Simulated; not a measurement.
Records of electronic-structure calculations.

```
! title: NaCl(001) slab, 2 layers: phonons and vibrational spectra
! method: DFT PBEsol, scalar-relativistic, plane waves, PAW; PAW set soft_1
! program: unnamed code
! settings of one run: cutoff 420 eV, 8×8×1 k-mesh, 4×4×1 q-mesh, fixed occupations, PAW set soft 1
! cost: 6 runs, 8.8 min in all on 4 threads of Arm Neoverse V1, shared host (the runs of this entry)
! notes: Values taken over the cell’s volume include its vacuum. The program’s warnings: phonon interpolation lacks dipole term, symmetry narrowed by fft grid and vibrations at or below zero. In a sheet or slab the interpolated bending branch near Γ is rough, since the rotational sum rule isn’t imposed. The interpolation holds no dipole term, so the longitudinal optical branches lack the steep rise from Γ that a polar sheet shows. The PAW files were made for PBE and serve the other functionals too. The starting cell was built on a prototype and not taken from a measurement. These are harmonic frequencies at zero temperature: [rest of the remark cut]
! space group after relaxation (within 0.01 Å): P4/nmm
! area per atom: 3.76 Å²
! gap on the k-mesh: 5.21 eV
! highest optical mode at the zone centre (no LO-TO term): 210 cm⁻¹
! lowest optical zone-centre mode: 65.0 cm⁻¹
! largest Born charge (third of the trace): -0.882 e
! lowest mode on the q mesh (acoustic modes at Γ apart): 33.5 cm⁻¹
! highest frequency on the path or at a solved wavevector: 252 cm⁻¹
! zero-point energy per atom: 26.2 meV
! heat capacity at 300 K: 23.8 J/(mol atoms K)
! vibrational entropy at 300 K: 37.6 J/(mol atoms K)
! imaginary modes on the 4×4×1 q mesh: none
CELL_PARAMETERS angstrom
2.74065 2.74065 0.00000
-2.74065 2.74065 0.00000
0.00000 0.00000 29.44002
ATOMIC_POSITIONS crystal
Cl 0.50000 0.50000 0.21881
Cl 0.00000 0.00000 0.31855
Na 0.00000 0.00000 0.22394
Na 0.50000 0.50000 0.31342
```

[Logs are printed without paths, hosts, clocks, repeated set-up lines and the standing remarks that a program may print on its own settings, such as how far it seeks lower states.]

[Hosts, paths, dates, database ids (printed as entryN), source tags and the programs' standing remarks are cut or masked in the printed files.]
